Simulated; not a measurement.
# Scatterers in a linear C chain, part 2 of 4

Which defect blocks the current most, and in which spin?

DFT RPBE, plane waves, PAW; relaxation of a chain's period (the session's first sound run).

So far. Step 2 (Relaxation of atoms and period): The cell's length comes to 1.287 Å with no moment. Step 3 (The perfect wire): At the computed energy nearest the Fermi level there are 2 channels a spin, and the thermal average gives 2.00 G₀.

## 4. Relaxing the junction, defect one C replaced by Al

This step: DFT RPBE, plane waves, PAW; relaxation of a junction in a chain, ends held.

System of this step: linear C chain, one C replaced by Al. The cell holds 16 atoms: 15 C and 1 Al. Its edges and angles: a = 7.500 Å, b = 7.500 Å, c = 21.398 Å, α = 90.0°, β = 90.0°, γ = 90.0°. Regions: held atoms, 7 atoms (7 C); free atoms, 9 atoms (8 C and 1 Al). Vacuum lies along a and b. The structure's axis is c.

9 atoms at the defect are free to relax, while 7 stay where the perfect chain has them, so that the ends still repeat as a lead.

File input.yaml:

```yaml
crystal:
  lattice:
    - [7.5, 0.0, 0.0]
    - [0.0, 7.5, 0.0]
    - [0.0, 0.0, 21.3976434934]
  atoms:
    - { symbol: C, position: [0.5, 0.5, 0.0] }
    - { symbol: C, position: [0.5, 0.5, 0.060134085] }
    - { symbol: C, position: [0.5, 0.5, 0.120268171] }
    - { symbol: C, position: [0.5, 0.5, 0.180402256] }
    - { symbol: C, position: [0.5, 0.5, 0.240536341] }
    - { symbol: C, position: [0.5, 0.5, 0.300670426] }
    - { symbol: C, position: [0.5, 0.5, 0.360804512] }
    - { symbol: C, position: [0.5, 0.5, 0.420938597] }
    - { symbol: Al, position: [0.5, 0.5, 0.5] }
    - { symbol: C, position: [0.5, 0.5, 0.579061403] }
    - { symbol: C, position: [0.5, 0.5, 0.639195488] }
    - { symbol: C, position: [0.5, 0.5, 0.699329574] }
    - { symbol: C, position: [0.5, 0.5, 0.759463659] }
    - { symbol: C, position: [0.5, 0.5, 0.819597744] }
    - { symbol: C, position: [0.5, 0.5, 0.879731829] }
    - { symbol: C, position: [0.5, 0.5, 0.939865915] }
kpoints:
  mp_grid: { grid: [1, 1, 3] }
scf:
  occupations: { method: fermi_dirac, width: 0.05 }
hamiltonian:
  xc: rpbe
relax:
  constraints: [{ sites: [0, 1, 2, 3, 13, 14, 15] }]
  f_tol: 0.03
  max_steps: 40
```

Command:

```sh
> dft run input.yaml --threads 4 --pin off --max-ram 8192MiB --backend cpu --events-out ev --progress --plain --runs-dir out
```

Numbers of over 12 decimals in the logs are rounded to 6 here.

What it wrote:

```text
[...]
Crystal: 16 atoms, lattice volume = 1203.617 Å³
Basis set: ecut = 420 eV, 23543 PW (Γ), exchange–correlation on 108×108×288 points (8 copies of the dense FFT grid, shifted against one another)
Bands: 48, of which v1, the nominal top of the filled ones, is band 32 counted from 1 (31 counted from 0)
Symmetry: 16 space group operations
[...]
k-points: 2 of 3
[...]
SCF iter   1: F=—  HF=-4308.180645 eV  |F-HF|=—  |Δ(HF+E_count)|=         —  Δρ=3.96e-3  dr2=1.58e-1  ethr=1.77e-3  ⟨swp⟩=14.0  Hψ=736  notcnv=0  defer=8
[...]
SCF iter   7: F=-4308.157037 eV  HF=-4308.157037 eV  |F-HF|=2.50e-7  |Δ(HF+E_count)|=   8.74e-6  Δρ=1.74e-5  dr2=6.61e-6  ethr=3.57e-8  ⟨swp⟩=3.0  Hψ=357  notcnv=0
SCF 1 converged in 7 iterations: F = -4308.157037 eV  dr2 = 6.61e-6
[...]
relax step   1: F+E_penalty+E_count = -4308.15703709 eV  Δ(F+E_penalty+E_count) = +0.000e0 eV  max|allowed force component| = 4.646e0 eV/Å  Δτ_max = 0.0000 Å  (7 SCF iters, dr2 threshold 2.25e-5 eV, accepted)
[...]
SCF iter   6: F=-4308.424891 eV  HF=-4308.424908 eV  |F-HF|=1.66e-5  |Δ(HF+E_count)|=   8.08e-6  Δρ=6.87e-5  dr2=6.83e-5  ethr=1.59e-7  ⟨swp⟩=3.0  Hψ=353  notcnv=0
SCF 2 converged in 6 iterations: F = -4308.424891 eV  dr2 = 6.83e-5
[...]
relax step   2: F+E_penalty+E_count = -4308.42489103 eV  Δ(F+E_penalty+E_count) = -2.679e-1 eV  max|allowed force component| = 1.653e0 eV/Å  Δτ_max = 0.0434 Å  (6 SCF iters, dr2 threshold 1.00e-4 eV, accepted)
SCF iter   1: F=—  HF=-4308.483889 eV  |F-HF|=—  |Δ(HF+E_count)|=         —  Δρ=2.04e-3  dr2=1.20e-1  ethr=1.70e-3  ⟨swp⟩=2.5  Hψ=148  notcnv=0  defer=15
[...]
SCF iter   6: F=-4308.463266 eV  HF=-4308.463270 eV  |F-HF|=4.84e-6  |Δ(HF+E_count)|=   3.33e-6  Δρ=3.03e-5  dr2=1.42e-5  ethr=1.59e-7  ⟨swp⟩=3.0  Hψ=342  notcnv=0
SCF 3 converged in 6 iterations: F = -4308.463266 eV  dr2 = 1.42e-5
[...]
relax step   3: F+E_penalty+E_count = -4308.46326553 eV  Δ(F+E_penalty+E_count) = -3.837e-2 eV  max|allowed force component| = 7.011e-2 eV/Å  Δτ_max = 0.0239 Å  (6 SCF iters, dr2 threshold 1.00e-4 eV, accepted)
SCF iter   1: F=—  HF=-4308.463212 eV  |F-HF|=—  |Δ(HF+E_count)|=         —  Δρ=1.34e-4  dr2=2.33e-4  ethr=5.75e-6  ⟨swp⟩=1.0  Hψ=128  notcnv=0  defer=15
[...]
SCF iter   6: F=-4308.463341 eV  HF=-4308.463341 eV  |F-HF|=3.04e-8  |Δ(HF+E_count)|=   2.63e-8  Δρ=2.18e-6  dr2=9.78e-8  ethr=1.59e-10  ⟨swp⟩=3.0  Hψ=363  notcnv=0
SCF 4 converged in 6 iterations: F = -4308.463341 eV  dr2 = 9.78e-8
[...]
relax step   4: F+E_penalty+E_count = -4308.46334096 eV  Δ(F+E_penalty+E_count) = -7.542e-5 eV  max|allowed force component| = 2.989e-2 eV/Å  Δτ_max = 0.0012 Å  (6 SCF iters, accepted)
SCF converged after 6 iterations
Free energy (F): -4308.463341 eV
[...]
Internal energy: -4308.416827 eV  (E = F + TS)
E sigma→0 (E₀):  -4308.440084 eV
Entropy (-TS):   -0.046514 eV (-2.907 meV/atom)
Fermi energy:    -3.510345 eV
[...]
--- Forces (eV/Å), atoms counted from 1 ---
  atom   1  C      0.00000000    -0.00000000     0.00000000
  atom   2  C      0.00000000     0.00000000    -0.31610631
  atom   3  C     -0.00000000     0.00000000     0.66275722
  atom   4  C      0.00000000     0.00000000    -1.76926345
  atom   5  C     -0.00000000     0.00000000     0.00466789
  atom   6  C      0.00000000     0.00000000    -0.01107418
  atom   7  C      0.00000000     0.00000000     0.02989302
  atom   8  C      0.00000000     0.00000000    -0.00860255
  atom   9  Al     0.00000000    -0.00000000     0.00000000
  atom  10  C      0.00000000     0.00000000     0.00860255
  atom  11  C      0.00000000     0.00000000    -0.02989302
  atom  12  C      0.00000000     0.00000000     0.01107418
  atom  13  C     -0.00000000     0.00000000    -0.00466789
  atom  14  C      0.00000000     0.00000000     1.76926345
  atom  15  C     -0.00000000     0.00000000    -0.66275722
  atom  16  C      0.00000000     0.00000000     0.31610631
  max |Σ_I F_I| component: 5.17e-25 eV/Å
--- Relaxed structure (4 steps of the walk, 4 accepted, 0 SCFs on fresh bases) ---
  F+E_penalty+E_count = -4308.46334096 eV   max|allowed force component| = 2.989e-2 eV/Å
  atoms:
    - { symbol: C, position: [0.5, 0.5, 0.0] }
    - { symbol: C, position: [0.5, 0.5, 0.060134] }
    - { symbol: C, position: [0.5, 0.5, 0.120268171] }
    - { symbol: C, position: [0.5, 0.5, 0.180402256] }
    - { symbol: C, position: [0.5, 0.5, 0.240178] }
    - { symbol: C, position: [0.5, 0.5, 0.298877] }
    - { symbol: C, position: [0.5, 0.5, 0.359282] }
    - { symbol: C, position: [0.5, 0.5, 0.417789] }
    - { symbol: Al, position: [0.5, 0.5, 0.5] }
    - { symbol: C, position: [0.5, 0.5, 0.582211] }
    - { symbol: C, position: [0.5, 0.5, 0.640718] }
    - { symbol: C, position: [0.5, 0.5, 0.701123] }
    - { symbol: C, position: [0.5, 0.5, 0.759822] }
    - { symbol: C, position: [0.5, 0.5, 0.819598] }
    - { symbol: C, position: [0.5, 0.5, 0.879731829] }
    - { symbol: C, position: [0.5, 0.5, 0.939865915] }
```

Elapsed: 9.1 s, on 4 threads of Arm Neoverse V1, shared host; peak memory 1.1 GiB; 34 s of CPU time.

Step by step:

```csv
step,energy less that of the first step (eV),largest force component (eV/Å)
1,0.0000,4.6458
2,-0.2679,1.6527
3,-0.3062,0.0701
4,-0.3063,0.0299
```

Forces are held to the 16 operations that the run works with; a distortion that breaks them can't arise in this run.

The atoms that moved most (Å):

```csv
atom,dx,dy,dz,length
C8,0.000,0.000,-0.067,0.067
C10,0.000,0.000,0.067,0.067
C12,0.000,0.000,0.038,0.038
C6,0.000,0.000,-0.038,0.038
C7,0.000,0.000,-0.033,0.033
C11,0.000,0.000,0.033,0.033
C5,0.000,0.000,-0.008,0.008
C13,0.000,0.000,0.008,0.008
```

Final coordinates:

```cif
data_structure
_symmetry_space_group_name_H-M 'P 1'
_symmetry_Int_Tables_number 1
_cell_length_a 7.5000
_cell_length_b 7.5000
_cell_length_c 21.3976
_cell_angle_alpha 90.000
_cell_angle_beta 90.000
_cell_angle_gamma 90.000
_cell_volume 1203.62
loop_
_atom_site_label
_atom_site_type_symbol
_atom_site_fract_x
_atom_site_fract_y
_atom_site_fract_z
_atom_site_occupancy
C1 C 0.50000 0.50000 0.00000 1
C2 C 0.50000 0.50000 0.06013 1
C3 C 0.50000 0.50000 0.12027 1
C4 C 0.50000 0.50000 0.18040 1
C5 C 0.50000 0.50000 0.24018 1
C6 C 0.50000 0.50000 0.29888 1
C7 C 0.50000 0.50000 0.35928 1
C8 C 0.50000 0.50000 0.41779 1
Al9 Al 0.50000 0.50000 0.50000 1
C10 C 0.50000 0.50000 0.58221 1
C11 C 0.50000 0.50000 0.64072 1
C12 C 0.50000 0.50000 0.70112 1
C13 C 0.50000 0.50000 0.75982 1
C14 C 0.50000 0.50000 0.81960 1
C15 C 0.50000 0.50000 0.87973 1
C16 C 0.50000 0.50000 0.93987 1
```

This step gave:

```
energy at zero smearing : -4308.4401 eV
```

The largest force component on a free atom ends at 0.030 eV/Å, under the limit of 0.03. Al ends nearest to C at 1.76 Å and C at 1.76 Å.

## 5. Transmission, defect one C replaced by Al

This step: DFT RPBE, plane waves, PAW; transmission of a junction in a chain.

The cell is now read as a scatterer between two semi-infinite leads, named by two sites one period apart. The scattering states in its self-consistent potential are matched to the leads' states at each energy. One point across is taken, as for a wire in vacuum.

File input.yaml:

```yaml
crystal:
  lattice:
    - [7.5, 0.0, 0.0]
    - [0.0, 7.5, 0.0]
    - [0.0, 0.0, 21.3976434934]
  atoms:
    - { symbol: C, position: [0.5, 0.5, 0.0] }
    - { symbol: C, position: [0.5, 0.5, 0.060134085] }
    - { symbol: C, position: [0.5, 0.5, 0.120268171] }
    - { symbol: C, position: [0.5, 0.5, 0.180402256] }
    - { symbol: C, position: [0.5, 0.5, 0.2401784169] }
    - { symbol: C, position: [0.5, 0.5, 0.2988767178] }
    - { symbol: C, position: [0.5, 0.5, 0.3592820437] }
    - { symbol: C, position: [0.5, 0.5, 0.4177891303] }
    - { symbol: Al, position: [0.5, 0.5, 0.5] }
    - { symbol: C, position: [0.5, 0.5, 0.5822108697] }
    - { symbol: C, position: [0.5, 0.5, 0.6407179563] }
    - { symbol: C, position: [0.5, 0.5, 0.7011232822] }
    - { symbol: C, position: [0.5, 0.5, 0.7598215831] }
    - { symbol: C, position: [0.5, 0.5, 0.819597744] }
    - { symbol: C, position: [0.5, 0.5, 0.879731829] }
    - { symbol: C, position: [0.5, 0.5, 0.939865915] }
kpoints:
  mp_grid: { grid: [1, 1, 6] }
scf:
  occupations: { method: fermi_dirac, width: 0.05 }
hamiltonian:
  xc: rpbe
output:
  transmission:
    e_range: [-2, 2]
    de: 0.035
    kmesh: [1, 1]
    reduced_basis: true
    leads: [[15, 0]]
  dos: { projected: true, e_range: [-4, 3] }
  write_potential: true
  write_density: true
  volumetric_format: npy
  elf: true
```

What it wrote:

```text
[...]
Crystal: 16 atoms, lattice volume = 1203.617 Å³
Basis set: ecut = 420 eV, 23543 PW (Γ)
Bands: 48, of which v1, the nominal top of the filled ones, is band 32 counted from 1 (31 counted from 0)
Symmetry: 16 space group operations
[...]
k-points: 4 of 6
[...]
SCF iter   1: F=—  HF=-4308.503978 eV  |F-HF|=—  |Δ(HF+E_count)|=         —  Δρ=4.11e-3  dr2=4.16e-1  ethr=1.77e-3  ⟨swp⟩=12.8  Hψ=1373  notcnv=0  defer=14
[...]
SCF iter  12: F=-4308.443011 eV  HF=-4308.443011 eV  |F-HF|=1.73e-9  |Δ(HF+E_count)|=   2.48e-8  Δρ=5.05e-7  dr2=3.56e-9  ethr=1.59e-10  ⟨swp⟩=20.5  Hψ=1050  notcnv=0
SCF 1 converged in 12 iterations: F = -4308.443011 eV  dr2 = 3.56e-9
[...]
transmission: 27 of 162 steps passed
transmission: 54 of 162 steps passed
[...]
transmission: 162 of 162 steps passed
WARN: The output density's exchange-correlation potential varies sharply where the density is thin. Do not read a vacuum level from v_tot or v_xc, or from such a field of the output density. On a cell that repeats whose density bears no net charge and no dipole along the vacuum's axis use v_es (v_loc + v_h of the components); under efield.dipole_correction with no amplitude use v_es + v_field, which holds any externa [...]
SCF converged after 12 iterations
Free energy (F): -4308.443011 eV
[...]
Internal energy: -4308.378389 eV  (E = F + TS)
E sigma→0 (E₀):  -4308.410700 eV
Entropy (-TS):   -0.064622 eV (-4.039 meV/atom)
Fermi energy:    -3.528079 eV
[...]
--- Band table (eV) ---
  k-point 0: bands = [... 28 lower, -4.9340, -4.9340, -3.4571, -3.4571, -2.7424, -2.7424, -1.1307, -0.6662, ... 12 higher]
  k-point 1: bands = [... 28 lower, -4.8851, -4.8851, -3.5633, -3.5633, -2.6024, -2.6024, -1.1307, -1.0094, ... 12 higher]
  k-point 2: bands = [... 28 lower, -4.7839, -4.7839, -3.7372, -3.7372, -2.3218, -2.3218, -1.3979, -1.3979, ... 12 higher]
  k-point 3: bands = [... 28 lower, -4.7289, -4.7289, -3.8183, -3.8183, -2.1248, -2.1248, -1.6254, -1.6254, ... 12 higher]
--- Transmission ---
  basis      : 497 plane waves across, 27 finite elements along
  points     : 1, standing for a mesh of 1 x 1
[...]
crystal 0  : C1, at the sites [15, 0], period 1.2867 Å, over 11.58 Å; its Hamiltonian steps by up to 12.1 meV
[...]
filled         : 124.6 meV under the level at which it is neutral
    channels       : 2.000000e0 a spin
[...]
junction   : crystal 0 to crystal 0, 0.11 to 20.22 Å
    transmission   : 4.676932e-1 a spin
    error estimate : 1.133333e-4 a spin from the reduction of the transverse basis, at the most 1.484562e-4 at 1.955000 eV
    conductance    : 6.4760e13 S/m² at 300 K (6.4799e13 on every other energy)
    error estimate : 0.1 % from the energy spacing and 0.0 % from band edges of the leads and from resonances (wavevectors taken as independent; lower de), 0.0 % from the reduction of the transverse basis, 2.2 % from the steps of its leads' Hamiltonians or their offsets (lay more layers), 11.8 % from the distance to neutral
    resistance     : 1.1812e-2 Ω µm² beyond half of each lead's own
```

Run time: 18 s. Hardware: 4 threads; peak memory 1.6 GiB.

Numbers from this step:

```yaml
energy_at_zero_smearing: -4308.4107 eV
transmission_at_the_energy_nearest_the_fermi_level_one_spin: 0.4677
step_of_the_lead_s_hamiltonian: 12.1 meV
conductance_of_the_junction: 0.4701 G₀
```

Transmission, one spin against energy, zero at the Fermi level:

```csv
energy (eV),"transmission, one spin"
-2.000,0.110
-1.790,0.120
-1.615,0.130
-1.405,0.145
-1.195,0.165
-0.985,0.192
-0.810,0.221
-0.600,0.267
-0.390,0.325
-0.215,0.384
-0.005,0.468
0.205,0.563
0.415,0.668
0.590,0.758
0.800,0.868
1.010,0.978
1.185,1.07
1.395,1.18
1.605,1.29
1.815,1.40
```

The open channels of the lead, one spin stays at 2 for energy from -2 to 1.99 eV.

Projected DOS an atom over height of the atomic layer and energy from the Fermi level. Layers: C C C C C C C C Al C C C C C C C (hydrogen named only where alone); broadened by a Gaussian of 0.15 eV, since few k-points sample the long cell.

Ten even steps from '0' (0.00 states/eV) to '9' (1.57 states/eV), each cell a mean:
```
2020110212011020
3030211242112030
2020211151112020
0000000010000000
0000000000000000
0303020212020303
0505040444040505
0202020222020202
0000000000000000
0000000000000000
4031130313031130
6052240525042250
1010010101010010
0000000000000000
0210301303103012
0540612616216045
0110100101001011
1001001101100100
6205305505503502
3103203303302301
0121002101200121
0495039505930594
```
Columns: height of the atomic layer (Å) from 0 to 20.1 (not evenly spaced); rows upwards: energy from the Fermi level (eV) from -3.98 to 1.47.

Valence density in the ca plane at fractional y = 0.500, with atoms of C and Al within 0.2 Å of it. It is the smooth field of the valence electrons, not physical close to the nuclei.

Ten even steps from '0' (0.0 e/Å³) to '9' (2.5 e/Å³), each cell a mean:
```
00000000000000000000000000000000000000000000
00000000000000000000000000000000000000000000
00000000000000000000000000000000000000000000
00000000000000000000000000000000000000000000
00000000000000000000000000000000000000000000
00000000000000000000000000000000000000000000
00000000000000000000000000000000000000000000
11111111111111111111111000011111111111111111
55555555555555555555532000124555555555555555
98789789879988987998762000147799879879988997
77677677767777776777652000136678767767776776
33333333333333233333321000112333332333333333
00000000000000000001100000000100000000000000
00000000000000000000000000000000000000000000
00000000000000000000000000000000000000000000
00000000000000000000000000000000000000000000
00000000000000000000000000000000000000000000
00000000000000000000000000000000000000000000
00000000000000000000000000000000000000000000
00000000000000000000000000000000000000000000
```
Columns run along c (16.0 Å, from fractional 0.09 to 0.83 of the cell), rows up along a (7.5 Å). Atoms in or near the plane, at fractional coordinates: C at (0.12, 0.50), C at (0.18, 0.50), C at (0.24, 0.50), C at (0.30, 0.50), C at (0.36, 0.50), C at (0.42, 0.50), Al at (0.50, 0.50), C at (0.58, 0.50), C at (0.64, 0.50), C at (0.70, 0.50), C at (0.76, 0.50), C at (0.82, 0.50).

Electrostatic potential energy in the ca plane at fractional y = 0.500, with atoms of C and Al within 0.2 Å of it. With pseudopotentials it is smooth inside the atoms' cores, unlike the true potential.

Ten even steps from '0' (-66 eV) to '9' (2 eV), each cell a mean:
```
99999999999999999999999999999999999999999999
99999999999999999999999999999999999999999999
99999999999999999999999999999999999999999999
99999999999999999999999999999999999999999999
99999999999999999999999999999999999999999999
99999999999999999999999999999999999999999999
99999999999999999999999888999999999999999999
98889889888988988898898767898889889888988988
75356346535634653563477676685356436535633653
41013003101300310120056787662013003101300310
52034115203411520341167777673024114302511430
87678778767877876787788666788678768767877876
99999999999999999999999878899999999999999999
99999999999999999999999999999999999999999999
99999999999999999999999999999999999999999999
99999999999999999999999999999999999999999999
99999999999999999999999999999999999999999999
99999999999999999999999999999999999999999999
99999999999999999999999999999999999999999999
99999999999999999999999999999999999999999999
```
Columns run along c (16.0 Å, from fractional 0.09 to 0.83 of the cell; values clipped at the 3rd and 97th percentile), rows up along a (7.5 Å). Atoms in or near the plane, at fractional coordinates: C at (0.12, 0.50), C at (0.18, 0.50), C at (0.24, 0.50), C at (0.30, 0.50), C at (0.36, 0.50), C at (0.42, 0.50), Al at (0.50, 0.50), C at (0.58, 0.50), C at (0.64, 0.50), C at (0.70, 0.50), C at (0.76, 0.50), C at (0.82, 0.50).

ELF in the ca plane at fractional y = 0.500, with atoms of C and Al within 0.2 Å of it. It is the smooth field of the valence electrons, not physical close to the nuclei.

Ten even steps from '0' (0.00) to '9' (0.91), each cell a mean:
```
00000000000000000000000000000000000000000000
00000000000000000000000000000000000000000000
00000000000000000000000000000000000000000000
00000000000000000000010000011000000000000000
00000000000000000011222111222210000000000000
22222221112222111223454322455432211122221122
54455554445555444556777533677655444455544445
77778777777877776787899623898778767777877777
97589669758966975886799301798679669857966985
95178239616823960782399121597159329715922870
96379449737944972884599201697369549736944972
88788778878877876887899512899788778878877887
66666666666766655667788524788766655666666666
33333333333333222344566423566543322333333333
11111111011111000112333211233221100111110011
00000000000000000001111100111100000000000000
00000000000000000000000000000000000000000000
00000000000000000000000000000000000000000000
00000000000000000000000000000000000000000000
00000000000000000000000000000000000000000000
```
Columns run along c (16.0 Å, from fractional 0.09 to 0.83 of the cell), rows up along a (7.5 Å). Atoms in or near the plane, at fractional coordinates: C at (0.12, 0.50), C at (0.18, 0.50), C at (0.24, 0.50), C at (0.30, 0.50), C at (0.36, 0.50), C at (0.42, 0.50), Al at (0.50, 0.50), C at (0.58, 0.50), C at (0.64, 0.50), C at (0.70, 0.50), C at (0.76, 0.50), C at (0.82, 0.50).

By hand: the program gives 6.4760 × 10^13 S/m² over the cell's cross-section of 56.25 Å² = 5.625 × 10^-19 m², so one cell conducts 3.643 × 10^-5 S. Divided by G0 = 2e²/h = 7.748 × 10^-5 S this is 0.470 G0, a resistance of 27.5 kΩ.

The conductance is 0.470 G₀, with 2 channels a spin open in the lead. The lead's Hamiltonian steps by 12.1 meV, which the program lets pass, though it counts in the error estimate. The largest term of the program's error estimate is 12 %.

(Continued in part 3 of 4.)

[Logs are printed without paths, hosts, clocks, repeated set-up lines and the standing remarks that a program may print on its own settings, such as how far it seeks lower states.]

[Hosts, paths, dates, database ids (printed as entryN), source tags and the programs' standing remarks are cut or masked in the printed files.]
